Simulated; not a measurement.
# H on Mo(110): change of the work function

How does H on the hollow site change the work function of Mo(110) as the layer fills?

Main program and level: unnamed code; plane-wave DFT, PBE, built-in PAW.

## Step 1: The starting structure

The cell holds 4 atoms: 4 Mo. Its edges and angles: a = 2.728 Å, b = 2.728 Å, c = 24.682 Å, α = 90.0°, β = 90.0°, γ = 70.5°. Vacuum lies along c.

## Step 2: The clean slab

The bare slab comes first, as the zero from which every change is counted. The two lowest layers are held at bulk places and the upper ones relax. The dipole correction removes the false field that a one-sided slab makes across the periodic vacuum, so each face gets a flat vacuum level of its own.

Input file input.yaml:

```yaml
crystal:
  lattice:
    - [2.2273863607, -1.575, 0.0]
    - [2.2273863607, 1.575, 0.0]
    - [0.0, 0.0, 24.6821590822]
  atoms:
    - { symbol: Mo, position: [0.0, 0.0, 0.3646358477] }
    - { symbol: Mo, position: [0.5, 0.5, 0.4548786159] }
    - { symbol: Mo, position: [0.0, 0.0, 0.5451213841] }
    - { symbol: Mo, position: [0.5, 0.5, 0.6353641523] }
kpoints:
  mp_grid: { grid: [12, 12, 1] }
hamiltonian:
  xc: pbe
scf:
  occupations: { method: fermi_dirac, width: 0.1 }
  convergence: { dr2_threshold: 1.0e-08 }
efield:
  axis: 3
  dipole_correction: true
  ramp_position: 0.97
  ramp_width: 0.06
relax:
  f_tol: 0.02
  max_steps: 60
  constraints: [{ sites: [0, 1] }]
output:
  write_potential: true
  write_density: true
  volumetric_format: npy
```

On the command line:

```sh
dft run input.yaml --threads 4 --pin off --max-ram 16384MiB --backend cpu --events-out ev --progress --plain --runs-dir out
```

Numbers of over 12 decimals in the logs are rounded to 6 here.

Output:

```text
Engine: dft, aarch64-unknown-linux-gnu
Pseudopotentials: kind: paw
Pseudopotential: Mo, paw, valence charge 14, recommended cutoff 420 eV (normal), Mo.paw
Functional definition: PBE
  parameter kappa = 0.804
  parameter beta = 0.066725
  exchange = pbe_x(kappa = kappa, mu = beta*pi^2/3)
  correlation = pbe_c(beta = beta)
Crystal: 4 atoms, lattice volume = 173.177 Å³
Basis set: ecut = 420 eV, 3445 PW (Γ), exchange–correlation on 40×40×360 points (8 copies of the dense FFT grid, shifted against one another)
Bands: 34, of which v1, the nominal top of the filled ones, is band 28 counted from 1 (27 counted from 0)
Symmetry: 4 space group operations
k-points: 43 of 144
Non-local potential: Mo, projectors of the file, l = 0: 3, l = 1: 2, l = 2: 2, l = 3: 1
PAW form: soft (Blöchl's): semilocal exchange-correlation on the pseudo side does not see the compensation charge
PAW one-centre angular grid: Mo, 590 points (default); XC on 64 Gauss nodes
Initial density: superposition of atomic densities (neutral atoms: chi_scale 0, normalization atom), corrected by the library's trained network
Initial wavefunctions: pseudopotential atomic-orbital guess
Functional: x = pbe(κ = 0.804, μ = 0.219515), c = pbe(β = 0.066725)
SCF iter   1: F=—  HF=-19821.647128 eV  |F-HF|=—  |Δ(HF+E_count)|=         —  Δρ=3.78e-3  dr2=1.40e-1  ethr=1.77e-3  p=-0.000 e·Å  D=-4.77e-14 V/Å  ΔV_dip=0.00 eV  dr2_dipole=1.17e-6  V_vac-E_F(+/−)=4.86/4.86 eV  ⟨swp⟩=8.9  Hψ=15645  notcnv=0  defer=5
efield: sawtooth ramp at fractional position 0.9700 (set: `efield.ramp_position`, or a place that a band, a saddle search or an elastic batch's reference lends), width 0.0600; the density the first Hamiltonian is built on has a dipole p = -0.000 e·Å; the dipole correction subtracts the counter field D = -4.77e-14 V/Å, which shifts the + side's vacuum level by +0.00 eV against the − side's; the planar-averaged density in the ramp window peaks in size at 1.4e-5 e/Å³
automatic band count: the SCF goes on with 40 bands, as 34 were too few: the levels above may hold too much charge
preconditioner: auto → LDOS  [metal: Δε(μ)=0.026 eV  Ē_g=5.170 eV  σ=0.100 eV  W_gap=0.07  n_scr=16 (ndim 8)  ℏωp=13.8 eV  f_vac=0.563  D(μ)=3.57/eV (n_scr^D=14)  β→1.0]
SCF iter   2: F=—  HF=-19821.643445 eV  |F-HF|=—  |Δ(HF+E_count)|=   3.68e-3  Δρ=1.93e-3  dr2=1.96e-2  ethr=2.50e-4  p=0.000 e·Å  D=4.94e-6 V/Å  ΔV_dip=-0.00 eV  dr2_dipole=1.04e-6  V_vac-E_F(+/−)=4.70/4.70 eV  ⟨swp⟩=2.1  Hψ=2763  notcnv=0  defer=21
SCF iter   3: F=—  HF=-19821.641432 eV  |F-HF|=—  |Δ(HF+E_count)|=   2.01e-3  Δρ=5.02e-4  dr2=1.45e-3  ethr=3.50e-5  p=0.000 e·Å  D=3.71e-6 V/Å  ΔV_dip=-0.00 eV  dr2_dipole=1.26e-7  V_vac-E_F(+/−)=4.72/4.72 eV  ⟨swp⟩=2.2  Hψ=2388  notcnv=0  defer=21
SCF iter   4: F=—  HF=-19821.641192 eV  |F-HF|=—  |Δ(HF+E_count)|=   2.41e-4  Δρ=1.36e-4  dr2=7.48e-5  ethr=2.60e-6  p=0.000 e·Å  D=1.73e-6 V/Å  ΔV_dip=-0.00 eV  dr2_dipole=3.26e-8  V_vac-E_F(+/−)=4.71/4.71 eV  ⟨swp⟩=3.0  Hψ=2598  notcnv=0  defer=21
SCF iter   5: F=—  HF=-19821.641212 eV  |F-HF|=—  |Δ(HF+E_count)|=   2.06e-5  Δρ=3.96e-5  dr2=6.14e-6  ethr=1.34e-7  p=0.000 e·Å  D=1.84e-7 V/Å  ΔV_dip=-0.00 eV  dr2_dipole=7.59e-10  V_vac-E_F(+/−)=4.70/4.70 eV  ⟨swp⟩=2.6  Hψ=2473  notcnv=0  defer=21
SCF iter   6: F=—  HF=-19821.641292 eV  |F-HF|=—  |Δ(HF+E_count)|=   7.97e-5  Δρ=1.55e-5  dr2=8.69e-7  ethr=1.10e-8  p=-0.000 e·Å  D=-9.75e-8 V/Å  ΔV_dip=0.00 eV  dr2_dipole=2.59e-12  V_vac-E_F(+/−)=4.70/4.70 eV  ⟨swp⟩=2.1  Hψ=2413  notcnv=0  defer=21
SCF iter   7: F=—  HF=-19821.641293 eV  |F-HF|=—  |Δ(HF+E_count)|=   4.78e-7  Δρ=4.02e-6  dr2=7.38e-8  ethr=1.55e-9  p=-0.000 e·Å  D=-1.25e-7 V/Å  ΔV_dip=0.00 eV  dr2_dipole=3.69e-11  V_vac-E_F(+/−)=4.69/4.69 eV  ⟨swp⟩=2.1  Hψ=2303  notcnv=0  defer=21
SCF iter   8: F=-19821.641293 eV  HF=-19821.641293 eV  |F-HF|=4.27e-9  |Δ(HF+E_count)|=   8.39e-8  Δρ=1.47e-6  dr2=6.62e-9  ethr=1.79e-11  p=-0.000 e·Å  D=-2.43e-8 V/Å  ΔV_dip=0.00 eV  dr2_dipole=1.83e-12  V_vac-E_F(+/−)=4.69/4.69 eV  ⟨swp⟩=10.7  Hψ=11440  notcnv=0
SCF 1 converged in 8 iterations: F = -19821.641293 eV  dr2 = 6.62e-9
  greatest PAW one-centre occupation: 0.998 electrons in one spin orbital (limit 2), on the Mo atom at site 0 (counted from 0), in its partial waves of l = 0
relax step   1: F+E_penalty+E_count = -19821.64129266 eV  Δ(F+E_penalty+E_count) = +0.000e0 eV  max|allowed force component| = 6.071e-1 eV/Å  Δτ_max = 0.0000 Å  (8 SCF iters, accepted)
Bands: 40, of which v1, the nominal top of the filled ones, is band 28 counted from 1 (27 counted from 0)
Initial density: handed on by an earlier stage of this run
Initial wavefunctions: those handed on with the density
iter 1 solved again at ethr=6.81e-4 eV; its pass at ethr=3.10e-3 eV (dr2=3.81e-1 eV) is discarded
SCF iter   1: F=—  HF=-19821.655302 eV  |F-HF|=—  |Δ(HF+E_count)|=         —  Δρ=9.01e-3  dr2=3.79e-1  ethr=6.81e-4  p=0.000 e·Å  D=7.11e-7 V/Å  ΔV_dip=-0.00 eV  dr2_dipole=2.16e-3  V_vac-E_F(+/−)=4.71/4.71 eV  ⟨swp⟩=1.6  Hψ=6582  notcnv=0  defer=26
efield: sawtooth ramp at fractional position 0.9700 (set: `efield.ramp_position`, or a place that a band, a saddle search or an elastic batch's reference lends), width 0.0600; the density the first Hamiltonian is built on has a dipole p = 0.000 e·Å; the dipole correction subtracts the counter field D = 7.11e-7 V/Å, which shifts the + side's vacuum level by -0.00 eV against the − side's; the planar-averaged density in the ramp window peaks in size at 3.6e-6 e/Å³
preconditioner: auto → LDOS  [metal: Δε(μ)=0.032 eV  Ē_g=5.280 eV  σ=0.100 eV  W_gap=0.08  n_scr=16 (ndim 8)  ℏωp=13.8 eV  f_vac=0.569  D(μ)=3.64/eV (n_scr^D=14)  β→1.0]
SCF iter   2: F=—  HF=-19821.637650 eV  |F-HF|=—  |Δ(HF+E_count)|=   1.77e-2  Δρ=4.01e-3  dr2=1.08e-1  ethr=6.78e-4  p=0.007 e·Å  D=7.44e-3 V/Å  ΔV_dip=-0.18 eV  dr2_dipole=1.22e-3  V_vac-E_F(+/−)=4.51/4.69 eV  ⟨swp⟩=2.3  Hψ=2710  notcnv=0  defer=26
SCF iter   3: F=—  HF=-19821.629266 eV  |F-HF|=—  |Δ(HF+E_count)|=   8.38e-3  Δρ=1.79e-3  dr2=1.82e-2  ethr=1.92e-4  p=0.006 e·Å  D=6.37e-3 V/Å  ΔV_dip=-0.16 eV  dr2_dipole=2.87e-4  V_vac-E_F(+/−)=4.55/4.71 eV  ⟨swp⟩=2.4  Hψ=3010  notcnv=0  defer=26
SCF iter   4: F=—  HF=-19821.625514 eV  |F-HF|=—  |Δ(HF+E_count)|=   3.75e-3  Δρ=4.20e-4  dr2=7.00e-4  ethr=3.26e-5  p=0.007 e·Å  D=7.29e-3 V/Å  ΔV_dip=-0.18 eV  dr2_dipole=1.75e-5  V_vac-E_F(+/−)=4.52/4.70 eV  ⟨swp⟩=3.0  Hψ=2790  notcnv=0  defer=26
[...]
SCF iter   2: F=—  HF=-19821.665870 eV  |F-HF|=—  |Δ(HF+E_count)|=   3.93e-3  Δρ=2.32e-3  dr2=4.41e-2  ethr=1.98e-4  p=0.006 e·Å  D=6.20e-3 V/Å  ΔV_dip=-0.15 eV  dr2_dipole=3.08e-3  V_vac-E_F(+/−)=4.55/4.71 eV  ⟨swp⟩=2.0  Hψ=2812  notcnv=0  defer=26
SCF iter   3: F=—  HF=-19821.662933 eV  |F-HF|=—  |Δ(HF+E_count)|=   2.94e-3  Δρ=8.29e-4  dr2=4.40e-3  ethr=7.87e-5  p=0.006 e·Å  D=6.03e-3 V/Å  ΔV_dip=-0.15 eV  dr2_dipole=6.38e-4  V_vac-E_F(+/−)=4.55/4.70 eV  ⟨swp⟩=2.0  Hψ=2291  notcnv=0  defer=26
SCF iter   4: F=—  HF=-19821.662283 eV  |F-HF|=—  |Δ(HF+E_count)|=   6.51e-4  Δρ=2.74e-4  dr2=4.17e-4  ethr=7.86e-6  p=0.005 e·Å  D=5.31e-3 V/Å  ΔV_dip=-0.13 eV  dr2_dipole=6.02e-5  V_vac-E_F(+/−)=4.57/4.70 eV  ⟨swp⟩=3.5  Hψ=3106  notcnv=0  defer=26
SCF iter   5: F=—  HF=-19821.662246 eV  |F-HF|=—  |Δ(HF+E_count)|=   3.68e-5  Δρ=7.82e-5  dr2=1.95e-5  ethr=7.45e-7  p=0.005 e·Å  D=5.03e-3 V/Å  ΔV_dip=-0.12 eV  dr2_dipole=1.51e-6  V_vac-E_F(+/−)=4.57/4.70 eV  ⟨swp⟩=2.5  Hψ=2546  notcnv=0  defer=26
SCF iter   6: F=—  HF=-19821.662253 eV  |F-HF|=—  |Δ(HF+E_count)|=   7.25e-6  Δρ=2.97e-5  dr2=1.84e-6  ethr=3.47e-8  p=0.005 e·Å  D=4.92e-3 V/Å  ΔV_dip=-0.12 eV  dr2_dipole=6.05e-9  V_vac-E_F(+/−)=4.57/4.70 eV  ⟨swp⟩=2.1  Hψ=2333  notcnv=0  defer=26
SCF iter   7: F=—  HF=-19821.662328 eV  |F-HF|=—  |Δ(HF+E_count)|=   7.45e-5  Δρ=1.27e-5  dr2=5.17e-7  ethr=3.28e-9  p=0.005 e·Å  D=4.84e-3 V/Å  ΔV_dip=-0.12 eV  dr2_dipole=2.83e-8  V_vac-E_F(+/−)=4.58/4.70 eV  ⟨swp⟩=2.1  Hψ=2436  notcnv=0  defer=26
SCF iter   8: F=—  HF=-19821.662328 eV  |F-HF|=—  |Δ(HF+E_count)|=   8.29e-8  Δρ=2.78e-6  dr2=3.22e-8  ethr=9.24e-10  p=0.005 e·Å  D=4.83e-3 V/Å  ΔV_dip=-0.12 eV  dr2_dipole=1.60e-9  V_vac-E_F(+/−)=4.58/4.70 eV  ⟨swp⟩=2.8  Hψ=3061  notcnv=0  defer=26
SCF iter   9: F=-19821.662328 eV  HF=-19821.662328 eV  |F-HF|=6.62e-9  |Δ(HF+E_count)|=   1.90e-8  Δρ=8.02e-7  dr2=1.26e-9  ethr=1.79e-11  p=0.005 e·Å  D=4.82e-3 V/Å  ΔV_dip=-0.12 eV  dr2_dipole=8.06e-15  V_vac-E_F(+/−)=4.58/4.70 eV  ⟨swp⟩=10.1  Hψ=11130  notcnv=0
SCF 3 converged in 9 iterations: F = -19821.662328 eV  dr2 = 1.26e-9
relax step   3: F+E_penalty+E_count = -19821.66232783 eV  Δ(F+E_penalty+E_count) = -2.104e-2 eV  max|allowed force component| = 1.718e-1 eV/Å  Δτ_max = 0.0695 Å  (9 SCF iters, accepted)
SCF iter   1: F=—  HF=-19821.663916 eV  |F-HF|=—  |Δ(HF+E_count)|=         —  Δρ=8.39e-4  dr2=3.50e-3  ethr=6.23e-5  p=0.005 e·Å  D=4.82e-3 V/Å  ΔV_dip=-0.12 eV  dr2_dipole=1.17e-4  V_vac-E_F(+/−)=4.57/4.69 eV  ⟨swp⟩=2.4  Hψ=3395  notcnv=0  defer=26
efield: sawtooth ramp at fractional position 0.9700 (set: `efield.ramp_position`, or a place that a band, a saddle search or an elastic batch's reference lends), width 0.0600; the density the first Hamiltonian is built on has a dipole p = 0.005 e·Å; the dipole correction subtracts the counter field D = 4.82e-3 V/Å, which shifts the + side's vacuum level by -0.12 eV against the − side's; the planar-averaged density in the ramp window peaks in size at 4.2e-6 e/Å³
preconditioner: auto → LDOS  [metal: Δε(μ)=0.010 eV  Ē_g=5.198 eV  σ=0.100 eV  W_gap=0.02  n_scr=16 (ndim 8)  ℏωp=13.8 eV  f_vac=0.567  D(μ)=3.47/eV (n_scr^D=14)  β→1.0]
SCF iter   2: F=—  HF=-19821.663778 eV  |F-HF|=—  |Δ(HF+E_count)|=   1.38e-4  Δρ=4.26e-4  dr2=1.37e-3  ethr=6.24e-6  p=0.004 e·Å  D=4.06e-3 V/Å  ΔV_dip=-0.10 eV  dr2_dipole=2.10e-5  V_vac-E_F(+/−)=4.60/4.70 eV  ⟨swp⟩=2.0  Hψ=2569  notcnv=0  defer=26
SCF iter   3: F=—  HF=-19821.663680 eV  |F-HF|=—  |Δ(HF+E_count)|=   9.75e-5  Δρ=1.70e-4  dr2=1.67e-4  ethr=2.44e-6  p=0.004 e·Å  D=4.18e-3 V/Å  ΔV_dip=-0.10 eV  dr2_dipole=3.14e-6  V_vac-E_F(+/−)=4.59/4.69 eV  ⟨swp⟩=2.0  Hψ=2242  notcnv=0  defer=26
SCF iter   4: F=—  HF=-19821.663648 eV  |F-HF|=—  |Δ(HF+E_count)|=   3.23e-5  Δρ=4.02e-5  dr2=5.53e-6  ethr=2.98e-7  p=0.004 e·Å  D=4.07e-3 V/Å  ΔV_dip=-0.10 eV  dr2_dipole=5.62e-7  V_vac-E_F(+/−)=4.60/4.70 eV  ⟨swp⟩=3.4  Hψ=3040  notcnv=0  defer=26
SCF iter   5: F=—  HF=-19821.663725 eV  |F-HF|=—  |Δ(HF+E_count)|=   7.67e-5  Δρ=1.23e-5  dr2=5.71e-7  ethr=9.88e-9  p=0.004 e·Å  D=3.99e-3 V/Å  ΔV_dip=-0.10 eV  dr2_dipole=4.19e-8  V_vac-E_F(+/−)=4.60/4.70 eV  ⟨swp⟩=2.7  Hψ=2627  notcnv=0  defer=26
SCF iter   6: F=—  HF=-19821.663725 eV  |F-HF|=—  |Δ(HF+E_count)|=   2.10e-7  Δρ=3.79e-6  dr2=5.79e-8  ethr=1.02e-9  p=0.004 e·Å  D=3.95e-3 V/Å  ΔV_dip=-0.10 eV  dr2_dipole=2.24e-9  V_vac-E_F(+/−)=4.60/4.70 eV  ⟨swp⟩=2.3  Hψ=2351  notcnv=0  defer=26
SCF iter   7: F=-19821.663725 eV  HF=-19821.663725 eV  |F-HF|=3.88e-9  |Δ(HF+E_count)|=   3.93e-8  Δρ=1.56e-6  dr2=8.52e-9  ethr=1.79e-11  p=0.004 e·Å  D=3.94e-3 V/Å  ΔV_dip=-0.10 eV  dr2_dipole=2.54e-10  V_vac-E_F(+/−)=4.60/4.70 eV  ⟨swp⟩=10.8  Hψ=11535  notcnv=0
SCF 4 converged in 7 iterations: F = -19821.663725 eV  dr2 = 8.52e-9
relax step   4: F+E_penalty+E_count = -19821.66372504 eV  Δ(F+E_penalty+E_count) = -1.397e-3 eV  max|allowed force component| = 6.160e-3 eV/Å  Δτ_max = 0.0105 Å  (7 SCF iters, accepted)
NSCF: frozen V_eff on 43 k-points
the band table was solved once a step of the walk had ended and its energy, with any forces and stress, was formed, with the checks that follow a solve (8320 applications of the Hamiltonian). They found nothing against the state; the energy, forces and stress were not computed again (output.eigenvalues in the input reference)
SCF converged after 7 iterations
Free energy (F): -19821.663725 eV
Harris-Foulkes:  -19821.663725 eV  (|F-HF|=3.88e-9)
Internal energy: -19821.546906 eV  (E = F + TS)
E sigma→0 (E₀):  -19821.605316 eV
Entropy (-TS):   -0.116819 eV (-29.205 meV/atom)
Fermi energy:    4.749028 eV
Dipole field:    D = 0.003959 V/Å  (p = 0.003789 e·Å, saw-weighted, corrected)
Work function:   Φ+ = 4.5981 eV   Φ− = 4.6959 eV
Levels:          The Fermi level and band energies are counted from a zero that moves with the ramp; work functions are not
--- Per-component energies (eV) ---
  E_band       = -1128.803101
  E_kinetic    = 1758.636077
  E_local      = -73076.344926  (includes V_loc(G=0)·N_el)
  E_nonlocal   = 573.008626
  E_hartree    = 35551.714988
  E_xc         = -730.509318
  E_vxc        = -911.323818  (∫ρ·V_xc dr)
  E_paw        = -12805.328642  (= ΣΔE_a)
  E_vpaw       = -576.218629  (= ΣTr[D̂ρ^β])
  E_aug_tail   = 0.000170  (compensation charges beyond the density's cutoff)
  E_efield     = 0.000007  (sawtooth field / dipole correction)
  E_vefield    = 0.002053  (∫n·V_field dr)
  E_ewald      = 28907.276112
  E_smearing   = -0.116819  (= −TS)
  E_closure    = -0.000000  (closes the sum)
  Σ components = -19821.663725   (vs F -19821.663725, Δ=0.00e0)
--- Forces (eV/Å), atoms counted from 1 ---
  atom   1  Mo     0.00000000     0.00000000     0.48968382
  atom   2  Mo     0.00000000    -0.00000000    -0.48732685
  atom   3  Mo     0.00000000    -0.00000000    -0.00615989
  atom   4  Mo     0.00000000     0.00000000     0.00374740
  max |Σ_I F_I| component: 5.55e-5 eV/Å
--- Band table (eV; the first three rows and the last of 43) ---
  k-point 0: bands = [... 24 lower, 3.2679, 3.3587, 3.5222, 3.7666, 4.8655, 5.1015, 5.8499, 5.9160, ... 8 higher]
  k-point 1: bands = [... 24 lower, 3.1262, 3.2374, 3.5562, 3.9741, 4.5550, 5.1890, 5.4643, 5.7715, ... 8 higher]
  k-point 2: bands = [... 24 lower, 2.9540, 3.0742, 3.7021, 3.9784, 4.4501, 4.6794, 5.6510, 5.7078, ... 8 higher]
  k-point 42: bands = [... 24 lower, 3.2412, 5.2680, 5.2859, 5.5507, 5.7353, 6.1980, 7.4154, 7.7054, ... 8 higher]
--- Relaxed structure (4 steps of the walk, 3 accepted, 0 SCFs on fresh bases) ---
  F+E_penalty+E_count = -19821.66372504 eV   max|allowed force component| = 6.160e-3 eV/Å
  atoms:
    - { symbol: Mo, position: [0.0, 0.0, 0.364636] }
    - { symbol: Mo, position: [0.500000, 0.500000, 0.454879] }
    - { symbol: Mo, position: [-3.9180990042764115e-19, 3.9180990042764115e-19, 0.546022] }
    - { symbol: Mo, position: [0.500000, 0.500000, 0.632974] }
```

Wall time 26 s (4 threads of Arm Neoverse V1, shared host); peak memory 0.59 GiB; 1.7 min of CPU time.

Step by step:

| step | energy less that of the first step (eV) | largest force component (eV/Å) |
| --- | --- | --- |
| 1 | 0.0000 | 0.6071 |
| 2 | 0.0156 | 0.8030 |
| 3 | -0.0210 | 0.1718 |
| 4 | -0.0224 | 0.0062 |

Relaxation step 2 was tried and not accepted.

The run keeps the 4 symmetry operations that it works with, so distortions that break them were not tested.

The atoms that moved most (Å):

| atom | dx | dy | dz | length |
| --- | --- | --- | --- | --- |
| Mo4 | 0.000 | 0.000 | -0.059 | 0.059 |
| Mo3 | 0.000 | 0.000 | 0.022 | 0.022 |

Final coordinates:

```xyz
4
Lattice="2.2274 -1.5750 0.0000 2.2274 1.5750 0.0000 0.0000 0.0000 24.6822" Properties=species:S:1:pos:R:3
Mo    0.0000    0.0000    9.0000
Mo    2.2274    0.0000   11.2274
Mo    0.0000    0.0000   13.4770
Mo    2.2274    0.0000   15.6232
```

This step gave:

```
energy at zero smearing        : -19821.6053 eV
work function, upper face      : 4.598 eV
work function, lower face      : 4.696 eV
dipole along the normal        : 0.003789 e·Å
step between the vacuum levels : -0.09771 eV
```

Running mean over 2.227 Å of the planar mean; the ramp of the sawtooth is left out. Electron's electrostatic potential energy less the Fermi level against z:

z (Å), electron's electrostatic potential energy less the Fermi level (eV) and a bar from the least value:
```
      3.5        4.7 ##############################
      4.0        4.7 ##############################
      4.5        4.7 ##############################
      5.0        4.7 ##############################
      5.5        4.7 ##############################
      6.0        4.6 ##############################
      6.5        4.2 #############################
      7.0        3.2 ############################
      7.5       -0.1 ######################
      8.0       -6.0 #############
      8.5      -10.8 #####
      9.0      -12.4 ##
      9.5      -12.6 ##
     10.0      -12.7 ##
     10.5      -12.8 #
     11.0      -12.9 #
     11.5      -12.9 #
     12.0      -12.7 ##
     12.5      -12.7 ##
     13.0      -12.8 #
     13.5      -13.0 #
     14.0      -13.4 
     14.5      -13.7 
     15.0      -13.3 #
     15.5      -12.7 ##
     16.0      -11.5 ####
     16.5       -7.5 ##########
     17.0       -1.5 ####################
     17.5        2.6 ###########################
     18.0        4.0 #############################
     18.5        4.4 ##############################
     19.0        4.5 ##############################
     19.5        4.6 ##############################
     20.0        4.6 ##############################
     20.5        4.6 ##############################
     21.0        4.6 ##############################
     21.5        4.6 ##############################
```

The relaxation took 4 steps and lowered the energy by 0.022 eV; the largest force on the free atoms ends at 0.0062 eV/Å.

The work function of the upper face is 4.60 eV.

(Continued in part 2 of 4.)

[Logs are printed without paths, hosts, clocks, repeated set-up lines and the standing remarks that a program may print on its own settings, such as how far it seeks lower states.]

[Hosts, paths, dates, database ids (printed as entryN), source tags and the programs' standing remarks are cut or masked in the printed files.]

[Maps of the electrostatic potential energy from the program leave out the sawtooth potential of an applied field or a dipole correction, so their vacuum need not be flat; planar profiles and work functions include it.]
